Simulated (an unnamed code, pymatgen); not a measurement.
**What does AsC look like in a diffractometer?**

Space group Fmm2 (no. 42), a = 3.0963 Å, b = 6.5470 Å, c = 6.0700 Å.

```
site  atom    x  y       z
  4a    As  1/2  0  0.1775
  4a     C  1/2  0  0.4963
```

A made-up structure: cell and coordinates come from a PBEsol relaxation of a made-up starting structure.

Give the powder pattern for Cu Kα (mean) X-rays, λ = 1.54184 Å, 2θ from 10° to 75° (lines of intensity 1 or more; no thermal factor).

```
2θ (°)   d (Å)      I  hkl
27.243  3.2735   73.2  020
29.430  3.0350   37.5  002
35.311  2.5418  100.0  111
40.533  2.2256   31.9  022
53.546  1.7114   30.2  131
56.087  1.6398   34.9  113
56.199  1.6367    8.7  040
59.731  1.5481    7.2  200
61.064  1.5175    5.4  004
64.706  1.4406    8.1  042
66.850  1.3995   10.1  220
67.975  1.3791    7.0  202
68.105  1.3768    7.7  024
70.361  1.3380   17.3  133
74.687  1.2709   10.7  222
```

The strongest lines are 111 at 35.31°, 020 at 27.24° and 002 at 29.43°. Calculated with pymatgen: kinematic powder X-ray diffraction, neutral independent atoms without anomalous dispersion, Lorentz-polarisation factor of an unpolarised beam without monochromator.

Intensity goes as |F|² × multiplicity × Lorentz-polarisation factor, with F = Σ f exp(−B s²) × Σ exp 2πi(hx + ky + lz) over the elements, s = sin θ/λ (f in electrons):

| hkl | s (Å⁻¹) | As: f·T × phase sum | C: f·T × phase sum | abs F | m | LP | I |
| --- | --- | --- | --- | --- | --- | --- | --- |
| 111 | 0.197 | 26.38 × (-1.76-3.59i) | 3.61 × (4.00-0.09i) | 100.3 | 8 | 19.0 | 100.0 |
| 200 | 0.323 | 21.96 × (4.00) | 2.32 × (4.00) | 97.1 | 2 | 5.8 | 7.2 |
| 042 | 0.347 | 21.23 × (-2.45+3.16i) | 2.18 × (4.00-0.19i) | 79.5 | 4 | 4.9 | 8.1 |

For 111, |F| is 84 % of what all atoms in phase would give; for 042 it is 85 %.

Predict the lines for neutrons of λ = 1.909 Å, 5° to 90° (lines of intensity 1 or more), with isotropic B of 1.23 Å² (As) and 2.19 Å² (C).

| 2θ (°) | d (Å) | I | hkl |
| --- | --- | --- | --- |
| 33.906 | 3.2735 | 100.0 | 020 |
| 36.661 | 3.0350 | 15.0 | 002 |
| 44.113 | 2.5418 | 68.7 | 111 |
| 50.792 | 2.2256 | 15.7 | 022 |
| 67.797 | 1.7114 | 29.8 | 131 |
| 71.196 | 1.6398 | 91.4 | 113 |
| 71.347 | 1.6367 | 23.2 | 040 |
| 76.129 | 1.5481 | 20.6 | 200 |
| 77.952 | 1.5175 | 8.4 | 004 |
| 82.992 | 1.4406 | 6.3 | 042 |
| 86.004 | 1.3995 | 33.6 | 220 |
| 87.598 | 1.3791 | 5.8 | 202 |
| 87.783 | 1.3768 | 13.8 | 024 |

The strongest lines are 020 at 33.91°, 113 at 71.20° and 111 at 44.11°. These are simulated lines (pymatgen; kinematic powder neutron diffraction, constant wavelength, bound coherent scattering lengths of natural elements, Lorentz factor 1/(sin² θ cos θ), nuclear scattering alone).

Scattering powers: As Z = 33, b = 6.58 fm and C Z = 6, b = 6.646 fm.

Run times and hardware (AsC), all on 4 threads of Arm Neoverse V2, shared host:

| program | run | level | atoms | k-mesh | cutoff | wall time |
| --- | --- | --- | --- | --- | --- | --- |
| pymatgen | X-ray powder pattern | – | – | – | – | 1.2 s |
| pymatgen | neutron powder pattern | – | – | – | – | 1.2 s |
| unnamed code | cell relaxation | PBEsol | 2 | 10×10×10 | 420 eV | 33 s |

[Logs are printed without paths, hosts, clocks, repeated set-up lines and the standing remarks that a program may print on its own settings, such as how far it seeks lower states.]

[A formula made up here can match a known compound.]
